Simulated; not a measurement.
# Stack of 1T-SnS2 under CrSi2As4, upper layer turned by 180° in a perpendicular field, part 2 of 4

What dipole does a perpendicular field induce in the stack of 1T-SnS2 under CrSi2As4, upper layer turned by 180°? A positive field points along +c.

Plane-wave DFT, PBE+U-D3(BJ), built-in PAW.

So far. Step 2 (Relaxing the slab): The lattice constant a goes from 3.665 to 3.633 Å.

## Step 3: Atoms held, field 0

A sawtooth potential applies the field, turning back in the middle of the vacuum. With the dipole correction the typed value is the field outside the slab. The induced dipole is small, so the SCF threshold is tight.

The cell differs from the one that the last finished run ended in (c 57.423 → 34.405 Å).

The input, input.yaml:

```yaml
crystal:
  lattice:
    - [3.6326792017, 0.0, 0.0]
    - [-1.8163396009, 3.1459924725, 0.0]
    - [0.0, 0.0, 34.4051489544]
  atoms:
    - { symbol: S, position: [0.6666666667, 0.3333333333, 0.2615887527] }
    - { symbol: Sn, position: [0.0, 0.0, 0.3050227324] }
    - { symbol: S, position: [0.3333333333, 0.6666666667, 0.3485595514] }
    - { symbol: As, position: [0.3333333333, 0.6666666667, 0.4555646597], spin: -0.02 }
    - { symbol: Si, position: [0.0, 0.0, 0.4877358325] }
    - { symbol: As, position: [0.0, 0.0, 0.5559421502], spin: -0.19 }
    - { symbol: Cr, position: [0.3333333333, 0.6666666667, 0.5969880739], spin: 2.72 }
    - { symbol: As, position: [0.0, 0.0, 0.6380006551], spin: -0.19 }
    - { symbol: Si, position: [0.0, 0.0, 0.7061901163] }
    - { symbol: As, position: [0.3333333333, 0.6666666667, 0.7384112473], spin: -0.02 }
magnetization:
  spin_polarized: true
kpoints:
  mp_grid: { grid: [18, 18, 1] }
  band_path:
    path: [[0, 0, 0], [0.5, 0, 0], [0.33333333, 0.33333333, 0], [0, 0, 0]]
    npoints: 16
hamiltonian:
  xc: pbe
  dispersion: d3bj
  hubbard: { sites: [{ species: Cr, l: d, u_eff: 2.0 }] }
scf:
  occupations: { method: fermi_dirac, width: 0.02585 }
  convergence: { dr2_threshold: 1.0e-10 }
efield:
  axis: 3
  dipole_correction: true
  ramp_position: 0.97
  ramp_width: 0.06
  amplitude: 0
output:
  dos: { projected: true, e_range: [-6, 5] }
  bader: true
  write_potential: true
  write_density: true
  volumetric_format: npy
  elf: true
```

The run is started by

```bash
$ dft run input.yaml --threads 4 --pin off --max-ram 12288MiB --backend cpu --events-out ev --progress --plain --runs-dir out
```

Numbers of over 12 decimals in the logs are rounded to 6 here.

The program printed:

```text
[...]
Crystal: 10 atoms, lattice volume = 393.195 Å³
Basis set: ecut = 420 eV, 7591 PW (Γ)
Bands: 67, of which v1, the nominal top of the filled ones, is band 54 counted from 1 (53 counted from 0)
Symmetry: 6 space group operations
k-points: 37 of 324 (time reversal used)
[...]
Starting moments: Σ|m| = 3.14 μB on 5 of 10 sites
[...]
SCF iter   1: F=—  HF=-31907.452428 eV  |F-HF|=—  |Δ(HF+E_count)|=         —  Δρ=4.82e-2 (↑4.82e-2 ↓2.14e-2)  dr2=2.42e1  dr2_m=1.18e0  M=1.724 μB ∫|m|=2.633 μB  β_m=0.30  ethr=3.10e-3  p=0.000 e·Å  D=6.62e-7 V/Å  ΔV_dip=-0.00 eV  dr2_dipole=1.28e0  V_vac-E_F(+/−)=5.16/5.16 eV  ⟨swp⟩=8.8  Hψ=21695  notcnv=0  defer=8
efield: sawtooth ramp at fractional position 0.9700 (set: `efield.ramp_position`, or a place that a band, a saddle search or an elastic batch's reference lends), width 0.0600; the density the first Hamiltonian is built on has a dipole p = 0.000 e·Å; the dipole correction subtracts the counter field D = 6.62e-7 V/Å, which shifts the + side's vacuum level by -0.00 eV against the − side's; the planar-averaged density in the ramp window peaks in size at 2.3e-6 e/Å³
[...]
SCF iter   2: F=—  HF=-31905.757368 eV  |F-HF|=—  |Δ(HF+E_count)|=    1.70e0  Δρ=2.09e-2 (↑2.09e-2 ↓1.42e-2)  dr2=6.48e0  dr2_m=2.34e-1  M=2.203 μB ∫|m|=3.607 μB  β_m=1.00  ethr=3.10e-3  p=0.000 e·Å  D=6.98e-7 V/Å  ΔV_dip=-0.00 eV  dr2_dipole=3.65e-3  V_vac-E_F(+/−)=6.61/6.61 eV  ⟨swp⟩=3.5  Hψ=11378  notcnv=0  defer=389  κ⁻¹=1.0e0(r=1)
[...]
SCF iter   8: F=—  HF=-31905.586577 eV  |F-HF|=—  |Δ(HF+E_count)|=   2.69e-1  Δρ=7.48e-3 (↑7.48e-3 ↓3.66e-3)  dr2=1.36e1  dr2_m=2.34e-2  M=2.023 μB ∫|m|=3.733 μB  β_m=1.20  ethr=1.48e-4  p=-0.084 e·Å  D=-3.89e-2 V/Å  ΔV_dip=1.34 eV  dr2_dipole=8.61e0  V_vac-E_F(+/−)=5.53/4.19 eV  ⟨swp⟩=3.8  Hψ=8324  notcnv=0  defer=535  κ⁻¹=1.0e0(r=1)
density mixer auto → broyden: no gap read (density of states about μ 0.61 of a free-electron gas's, 90 screened modes)
SCF iter   9: F=—  HF=-31905.331183 eV  |F-HF|=—  |Δ(HF+E_count)|=   2.55e-1  Δρ=2.05e-3 (↑2.05e-3 ↓1.60e-3)  dr2=3.67e-1  dr2_m=7.36e-4  M=2.185 μB ∫|m|=3.852 μB  β_m=1.20  ethr=1.48e-4  p=0.061 e·Å  D=2.81e-2 V/Å  ΔV_dip=-0.97 eV  dr2_dipole=8.80e-2  V_vac-E_F(+/−)=4.91/5.88 eV  ⟨swp⟩=3.3  Hψ=7267  notcnv=0  defer=420  κ⁻¹=3.4e-3(r=2)
[...]
SCF iter  30: F=-31905.304579 eV  HF=-31905.304579 eV  |F-HF|=4.37e-11  |Δ(HF+E_count)|=  2.40e-10  Δρ=6.40e-8 (↑6.40e-8 ↓2.86e-8)  dr2=2.33e-11  dr2_m=4.38e-12  M=2.197 μB ∫|m|=3.859 μB  ethr=1.00e-12  p=0.015 e·Å  D=7.06e-3 V/Å  ΔV_dip=-0.24 eV  dr2_dipole=6.62e-12  V_vac-E_F(+/−)=4.95/5.19 eV  ⟨swp⟩=2.3  Hψ=9283  notcnv=0
[...]
SCF 1 converged in 30 iterations: F = -31905.304579 eV  dr2 = 2.33e-11
[...]
this state was not tested for a lower state beside it, because the mixer in use, unlike msr1, does not test its closes by its own steps (another_mixer; see scf.mixing.algorithm and scf.lower_state_search)
NSCF: frozen V_eff on 49 k-points
efield: sawtooth ramp at fractional position 0.9700 (kept from the solve that this one continues, or follows in the run), width 0.0600; the density the first Hamiltonian is built on has a dipole p = 0.015 e·Å; the dipole correction subtracts the counter field D = 7.06e-3 V/Å, which shifts the + side's vacuum level by -0.24 eV against the − side's; the planar-averaged density in the ramp window peaks in size at 2.2e-6 e/Å³
SCF converged after 30 iterations
Magnetization: 2.1968 μB (55.0984 up, 52.9016 down)
Absolute magnetization: 3.8445 μB (∫|ρ↑−ρ↓|, with the PAW one-centre terms)
[...]
Per-site moments (μB) at R_I (Å): [(-0.000339594, 1.062288), (3.1871026465178106e-5, 1.062288), (-0.000955309, 1.063135), (-0.020561, 0.978235), (0.00203267, 0.967993), (-0.193759, 0.967993), (2.709640, 1.042722), (-0.193383, 0.967753), (0.00193478, 0.967753), (-0.019819, 0.978566)]
Free energy (F): -31905.304579 eV
[...]
Internal energy: -31905.301095 eV  (E = F + TS)
E sigma→0 (E₀):  -31905.302837 eV
Entropy (-TS):   -0.003484 eV (-0.348 meV/atom)
Fermi energy:    2.357348 eV
Dipole field:    D = 0.007064 V/Å  (p = 0.015349 e·Å, saw-weighted, corrected)
Work function:   Φ+ = 4.9459 eV   Φ− = 5.1889 eV
Levels:          The Fermi level and band energies are counted from a zero that moves with the ramp; work functions are not
[...]
--- Band table (eV; the first three rows and the last of 74) ---
  k-point 0 ↑: bands = [... 50 lower, 1.6827, 1.6827, 1.7031, 1.7031, 3.3995, 4.6014, 4.6014, 4.6679, ... 9 higher]
  k-point 1 ↑: bands = [... 50 lower, 1.3143, 1.5929, 1.6168, 1.6516, 3.5425, 4.3632, 4.5572, 4.5953, ... 9 higher]
  k-point 2 ↑: bands = [... 50 lower, 0.9481, 1.3614, 1.3969, 1.6720, 3.7624, 3.8849, 4.1896, 4.3949, ... 9 higher]
  k-point 36 ↓: bands = [... 50 lower, 0.0852, 0.8429, 1.4440, 3.4192, 4.3035, 4.3366, 4.3454, 4.8559, ... 9 higher]
Occupation matrices written to <dir>
--- Bader charges: 10 sites ---
  site symbol  charge [e]  shift [e]    m [muB]
     0      S     -0.7814     0.0006    -0.0004
     1     Sn      1.5586     0.0012     0.0000
     2      S     -0.7927     0.0006    -0.0015
     3     As     -0.6995     0.0051    -0.0435
     4     Si      0.9873     0.0075    -0.0004
     5     As     -0.7166     0.0024    -0.3165
     6     Cr      0.8884     0.0000     2.9196
     7     As     -0.7170     0.0024    -0.3157
     8     Si      0.9881     0.0074    -0.0008
     9     As     -0.7153     0.0050    -0.0438
  estimated error of the sums over rays = 5.7e-4 e
```

Elapsed: 2.2 min, on 4 threads of Intel Xeon Platinum 8488C (Sapphire Rapids), shared host; peak memory 2.7 GiB; 8.6 min of CPU time.

This step gave:

- energy at zero smearing: -31905.3028 eV
- total moment: 2.197 μB
- work function, upper face: 4.946 eV
- work function, lower face: 5.189 eV
- dipole along the normal: 0.01535 e·Å
- step between the vacuum levels: -0.2430 eV

Running mean over a fixed 2.7 Å (it still follows the layers) of the planar mean; the ramp of the sawtooth is left out. The electron's electrostatic potential energy less the Fermi level by z:

```csv
z (Å),electron's electrostatic potential energy less the Fermi level (eV)
4,5.19
5,5.19
6,5.16
7,4.54
8,0.908
9,-2.83
10,-4.95
11,-4.94
12,-2.85
13,0.695
14,2.61
15,-0.341
16,-4.80
17,-4.22
18,-2.21
19,-2.03
20,-4.69
21,-4.77
22,-2.28
23,-2.02
24,-4.17
25,-4.94
26,-0.739
27,2.99
28,4.77
29,4.94
30,4.95
31,4.95
```

The density of states has structure finer than the step of the table below, so its rows give means over 0.25 eV, whole bins alone (the curve runs from -6 to 1.99 eV). Peaks (eV: height): total -3.900: 9.37, -2.500: 15.6, -2.220: 13.6, -2.110: 12.0, -1.950: 14.5, -1.810: 16.1, -0.930: 12.4; up -3.900: 6.74, -3.300: 5.61, -2.530: 8.10, -2.220: 10.2, -2.110: 7.22, -1.950: 11.2, -1.840: 10.5; down -4.730: 5.89, -3.660: 5.79, -2.500: 9.39, -2.420: 6.14, -2.250: 6.79, -1.810: 8.28, -0.930: 10.8.

Density of states against energy, zero at the Fermi level; means over each step; values in states/eV a cell:

```csv
energy (eV),total,up,down
-5.75,1.84,0.920,0.922
-5.50,2.47,1.23,1.24
-5.25,2.45,1.17,1.28
-5.00,1.96,1.23,0.738
-4.75,6.29,3.29,3.01
-4.50,4.86,2.53,2.33
-4.25,4.59,2.10,2.49
-4.00,5.60,3.32,2.28
-3.75,8.16,3.81,4.36
-3.50,4.82,2.49,2.33
-3.25,5.22,2.84,2.38
-3.00,5.17,2.67,2.50
-2.75,6.36,3.95,2.41
-2.50,11.5,6.10,5.41
-2.25,11.1,6.45,4.63
-2.00,10.2,5.92,4.33
-1.75,12.0,7.86,4.18
-1.50,6.42,3.72,2.70
-1.25,4.15,2.18,1.97
-1.00,5.86,1.98,3.88
-0.75,4.74,1.30,3.45
-0.50,2.38,1.08,1.29
-0.25,1.37,0.890,0.477
0.00,1.54,1.03,0.505
0.25,1.62,1.03,0.594
0.50,1.39,0.966,0.429
0.75,2.11,1.55,0.556
1.00,4.57,2.95,1.62
1.25,4.34,2.84,1.50
1.50,3.62,1.79,1.84
1.75,3.84,1.51,2.33
```

Projected DOS per atom over height of the atomic layer and energy from the Fermi level. Layers: S Sn S As Si As Cr As Si As from below.

Ten even steps from '_' (0.00 states/eV) to '@' (2.71 states/eV), each cell a mean:
```
______......--......
......______::______
::::::____..--..____
......______..______
__..________________
__________......____
__________..::..____
______::__==----__..
______::__------__::
..__..--..::==::..--
**__**--..--@@--..==
%%__##--..::##::..--
++__++--::--++--::--
..__..::....--....::
::__::::....::....::
==::==::..::......::
--..--....::..::....
::..::....::..::....
........::::..::::..
......______________
::::::______________
......______________
```
Columns: height of the atomic layer (Å) from 9 to 25.4 (not evenly spaced); rows upwards: energy from the Fermi level (eV) from -5.96 to 1.96.

Projected DOS per atom, spin up over height of the atomic layer and energy from the Fermi level. Layers: S Sn S As Si As Cr As Si As from below.

Ten even steps from '0' (0.00 states/eV) to '9' (2.54 states/eV), each cell a mean:
```
0000000000
0000000000
1110013100
0000001000
0000000000
0000001000
0000001000
0000001000
0001002001
0002004101
3031029212
4041117111
3022115111
1011113111
1011002001
2120001000
1110011100
1010010100
0011111111
0000000000
1110000000
0000000000
```
Columns: height of the atomic layer (Å) from 9 to 25.4 (not evenly spaced); rows upwards: energy from the Fermi level (eV) from -5.96 to 1.96.

Projected DOS per atom, spin down over height of the atomic layer and energy from the Fermi level. Layers: S Sn S As Si As Cr As Si As from below.

Ten even steps from '0' (0.00 states/eV) to '9' (1.11 states/eV), each cell a mean:
```
0001207021
1210104010
2320002000
1110000000
0100000000
0000001000
0000012100
0003086702
0003153513
1013131313
8083131325
9094231324
6064341434
2023120212
2122120212
5252231322
3241120211
2121131311
2122220222
1110000000
2220000000
1110000000
```
Columns: height of the atomic layer (Å) from 9 to 25.4 (not evenly spaced); rows upwards: energy from the Fermi level (eV) from -5.96 to 1.96.

Deep bands are left out, so band numbers here count from the lowest band kept and differ from the log's. Electronic bands along the path, in eV, zero at the Fermi level; # counts the bands kept:

```csv
point,up #18,up #20,up #21,up #22,down #15,down #17,down #18,down #19
Γ,-0.65,1.04,2.24,2.24,-0.43,0.30,0.30,1.01
halfway,-1.59,0.25,1.08,1.20,-1.52,-0.58,-0.38,1.09
M,-1.71,-1.10,0.00,0.01,-1.81,-0.90,-0.65,0.01
halfway,-1.72,-1.23,-0.54,0.74,-2.01,-1.51,-0.97,0.75
K,-1.58,-0.84,-0.63,0.69,-2.32,-1.51,-0.91,1.06
halfway,-1.63,0.12,0.45,1.17,-1.63,-0.86,-0.74,1.39
Γ,-0.65,1.04,2.24,2.24,-0.43,0.30,0.30,1.01
```

Site moment by atom:

```csv
atom,site moment (μB)
S1,0.00
Sn2,0.00
S3,0.00
As4,-0.02
Si5,0.00
As6,-0.19
Cr7,2.71
As8,-0.19
Si9,0.00
As10,-0.02
```

Spin density in the ca plane at fractional y = 1.000, with atoms of Sn and Si and As within 0.2 Å of it.

Ten even steps from '0' (-0.06 e/Å³) to '9' (0.12 e/Å³), each cell a mean:
```
33333333333333333333333333333333333223112211
33333333333333333333333333333333332100023320
33333333333333333333333333333333332211235642
33333333333333333333333333333333333222358964
33333333333333333333333333333333333223469964
33333333333333333333333333333333332222347753
33333333333333333333333333333333332100134431
33333333333333333333333333333333332111012320
33333333333333333333333333333333333335212211
```
Columns run along c (16.0 Å, from fractional 0.17 to 0.63 of the cell), rows up along a (3.6 Å). Atoms in or near the plane, at fractional coordinates: Sn at (0.31, 0.00), Si at (0.49, 0.00), As at (0.56, 0.00).

ELF of down spins in the ca plane at fractional y = 1.000, with atoms of Sn and Si and As within 0.2 Å of it. It is the smooth field of the valence electrons, not physical close to the nuclei.

Ten even steps from '0' (0.00) to '9' (0.87), each cell a mean:
```
00122100222100000001354336997423653564246896
12333222233211000012478766777777853577777776
56664322356653100245678875445788731378875445
78876322478886200477666642112355300035532112
88886312478887201577666542001233100013321001
67775322467775200366667764223577510157753223
34543222345432000134578876666788852588876666
01222201222100000001367546887546753576457886
00122000121000000001243346996322653463226996
```
Columns run along c (16.0 Å, from fractional 0.24 to 0.70 of the cell), rows up along a (3.6 Å). Atoms in or near the plane, at fractional coordinates: Sn at (0.31, 0.00), Si at (0.49, 0.00), As at (0.56, 0.00), As at (0.64, 0.00).

ELF in the ca plane at fractional y = 1.000, with atoms of Sn and Si and As within 0.2 Å of it. It is the smooth field of the valence electrons, not physical close to the nuclei.

Values, 5 rows by 16 columns, each cell a mean:
```
0.17 0.03 0.02 0.19 0.53 0.52 0.71 0.42 0.47 0.49 0.43 0.73 0.49 0.52 0.16 0.03
0.60 0.27 0.14 0.52 0.67 0.51 0.34 0.59 0.34 0.38 0.57 0.33 0.55 0.66 0.51 0.24
0.75 0.41 0.23 0.64 0.54 0.29 0.09 0.30 0.16 0.18 0.29 0.09 0.33 0.55 0.65 0.43
0.48 0.19 0.10 0.43 0.70 0.58 0.47 0.64 0.42 0.46 0.63 0.46 0.60 0.68 0.41 0.16
0.12 0.02 0.01 0.15 0.42 0.51 0.74 0.32 0.45 0.46 0.33 0.77 0.47 0.42 0.12 0.01
```
Columns run along c (16.0 Å, from fractional 0.34 to 0.81 of the cell), rows up along a (3.6 Å). Atoms in or near the plane, at fractional coordinates: Si at (0.49, 0.00), As at (0.56, 0.00), As at (0.64, 0.00), Si at (0.71, 0.00).

The work function of the upper face is 4.95 eV.

## Step 4: Atoms held, field 0.1 V/Å

Changes to input.yaml since step 3:

```diff
@@ -33,8 +33,6 @@
   dipole_correction: true
-  ramp_position: 0.97
-  ramp_width: 0.06
-  amplitude: 0
+  ramp_position: 0.9677
+  ramp_width: 0.0686
+  amplitude: 0.1
 output:
-  dos: { projected: true, e_range: [-6, 5] }
-  bader: true
   write_potential: true
@@ -42,2 +40 @@
   volumetric_format: npy
-  elf: true
```

The program printed:

```text
[...]
Crystal: 10 atoms, lattice volume = 393.195 Å³
Basis set: ecut = 420 eV, 7591 PW (Γ)
Bands: 67, of which v1, the nominal top of the filled ones, is band 54 counted from 1 (53 counted from 0)
Symmetry: 6 space group operations
k-points: 37 of 324 (time reversal used)
[...]
Starting moments: Σ|m| = 3.14 μB on 5 of 10 sites
[...]
k-point 1 ↑: bands = [... 50 lower, 1.3303, 1.6049, 1.6331, 1.6647, 3.5240, 4.3717, 4.5645, 4.6044, ... 9 higher]
  k-point 2 ↑: bands = [... 50 lower, 0.9574, 1.3742, 1.4121, 1.6845, 3.7504, 3.8887, 4.1982, 4.4017, ... 9 higher]
  k-point 36 ↓: bands = [... 50 lower, 0.0639, 0.8582, 1.4548, 3.4028, 4.3106, 4.3481, 4.3584, 4.8659, ... 9 higher]
Occupation matrices written to <dir>
[key lines of the parts left out:]
SCF converged after 31 iterations
Magnetization: 2.1960 μB (55.0980 up, 52.9020 down)
Free energy (F): -31905.311865 eV
Fermi energy:    2.359791 eV
Dipole field:    D = 0.060017 V/Å  (p = 0.130414 e·Å, saw-weighted, corrected)
```

The job ended after 2 min (4 threads; peak memory 2.7 GiB; 7.7 min of CPU time).

The dipole is 0.130 e·Å, 0.115 e·Å from its value without field.

## Step 5: Atoms held, field -0.1 V/Å

Changes to input.yaml since step 4:

```diff
@@ -35,3 +35,3 @@
   ramp_width: 0.0686
-  amplitude: 0.1
+  amplitude: -0.1
 output:
```

The program printed:

```text
[...]
Crystal: 10 atoms, lattice volume = 393.195 Å³
Basis set: ecut = 420 eV, 7591 PW (Γ)
Bands: 67, of which v1, the nominal top of the filled ones, is band 54 counted from 1 (53 counted from 0)
Symmetry: 6 space group operations
k-points: 37 of 324 (time reversal used)
[...]
Starting moments: Σ|m| = 3.14 μB on 5 of 10 sites
[...]
k-point 1 ↑: bands = [... 50 lower, 1.3074, 1.5702, 1.6071, 1.6370, 3.5645, 4.3520, 4.5473, 4.5841, ... 9 higher]
  k-point 2 ↑: bands = [... 50 lower, 0.9368, 1.3404, 1.3859, 1.6579, 3.7741, 3.8824, 4.1791, 4.3857, ... 9 higher]
  k-point 36 ↓: bands = [... 50 lower, 0.1107, 0.8259, 1.4318, 3.4396, 4.2921, 4.3228, 4.3324, 4.8442, ... 9 higher]
Occupation matrices written to <dir>
[key lines of the parts left out:]
SCF converged after 31 iterations
Magnetization: 2.1978 μB (55.0989 up, 52.9011 down)
Free energy (F): -31905.308785 eV
Fermi energy:    2.352425 eV
Dipole field:    D = -0.045720 V/Å  (p = -0.099346 e·Å, saw-weighted, corrected)
```

Wall time 1.9 min (4 threads); peak memory 2.7 GiB.

The dipole is -0.0993 e·Å, -0.115 e·Å from its value without field.

## Step 6: Atoms held, field 0.5 V/Å

Changes to input.yaml since step 5:

```diff
@@ -33,5 +33,5 @@
   dipole_correction: true
-  ramp_position: 0.9677
-  ramp_width: 0.0686
-  amplitude: -0.1
+  ramp_position: 0.9203
+  ramp_width: 0.1635
+  amplitude: 0.5
 output:
```

The program printed:

```text
[...]
Crystal: 10 atoms, lattice volume = 393.195 Å³
Basis set: ecut = 420 eV, 7591 PW (Γ)
Bands: 67, of which v1, the nominal top of the filled ones, is band 54 counted from 1 (53 counted from 0)
Symmetry: 6 space group operations
k-points: 37 of 324 (time reversal used)
[...]
Starting moments: Σ|m| = 3.14 μB on 5 of 10 sites
[...]
k-point 1 ↑: bands = [... 50 lower, 1.4082, 1.6080, 1.7046, 1.7116, 3.4499, 4.3861, 4.5758, 4.6247, ... 9 higher]
  k-point 2 ↑: bands = [... 50 lower, 0.9781, 1.3809, 1.4859, 1.7212, 3.6918, 3.8948, 4.2171, 4.4112, ... 9 higher]
  k-point 36 ↓: bands = [... 50 lower, 0.0671, 0.9029, 1.4877, 3.3404, 4.3149, 4.3768, 4.4008, 4.8920, ... 9 higher]
Occupation matrices written to <dir>
[key lines of the parts left out:]
SCF converged after 33 iterations
Magnetization: 2.1953 μB (55.0976 up, 52.9024 down)
Free energy (F): -31905.456289 eV
Fermi energy:    2.352341 eV
Dipole field:    D = 0.272414 V/Å  (p = 0.591937 e·Å, saw-weighted, corrected)
```

Run time: 2 min. Hardware: 4 threads; peak memory 2.7 GiB.

The dipole is 0.592 e·Å, 0.577 e·Å from its value without field.

## Step 7: Atoms held, field -0.3 V/Å

Changes to input.yaml since step 6:

```diff
@@ -33,6 +33,8 @@
   dipole_correction: true
-  ramp_position: 0.9203
-  ramp_width: 0.1635
-  amplitude: 0.5
+  ramp_position: 0.9657
+  ramp_width: 0.0728
+  amplitude: -0.3
 output:
+  dos: { projected: true, e_range: [-6, 5] }
+  bader: true
   write_potential: true
@@ -40 +42,2 @@
   volumetric_format: npy
+  elf: true
```

The program printed:

```text
[...]
Crystal: 10 atoms, lattice volume = 393.195 Å³
Basis set: ecut = 420 eV, 7591 PW (Γ)
Bands: 67, of which v1, the nominal top of the filled ones, is band 54 counted from 1 (53 counted from 0)
Symmetry: 6 space group operations
k-points: 37 of 324 (time reversal used)
[...]
Starting moments: Σ|m| = 3.14 μB on 5 of 10 sites
[...]
2      S     -0.7982     0.0006    -0.0019
     3     As     -0.6911     0.0050    -0.0438
     4     Si      0.9868     0.0075     0.0001
     5     As     -0.7193     0.0025    -0.3162
     6     Cr      0.8888     0.0000     2.9189
     7     As     -0.7132     0.0022    -0.3139
     8     Si      0.9906     0.0073    -0.0012
     9     As     -0.7401     0.0051    -0.0421
  estimated error of the sums over rays = 5.8e-4 e
[key lines of the parts left out:]
SCF converged after 27 iterations
Magnetization: 2.1990 μB (55.0995 up, 52.9005 down)
Free energy (F): -31905.351074 eV
Fermi energy:    2.282830 eV
Dipole field:    D = -0.147453 V/Å  (p = -0.320405 e·Å, saw-weighted, corrected)
```

The job ended after 2.2 min (4 threads; peak memory 2.7 GiB).

The dipole is -0.320 e·Å, -0.336 e·Å from its value without field.

[end of part 2 of 4]

[Logs are printed without paths, hosts, clocks, repeated set-up lines and the standing remarks that a program may print on its own settings, such as how far it seeks lower states.]

[Hosts, paths, dates, database ids (printed as entryN), source tags and the programs' standing remarks are cut or masked in the printed files.]

[Maps of the electrostatic potential energy from the program leave out the sawtooth potential of an applied field or a dipole correction, so their vacuum need not be flat; planar profiles and work functions include it.]
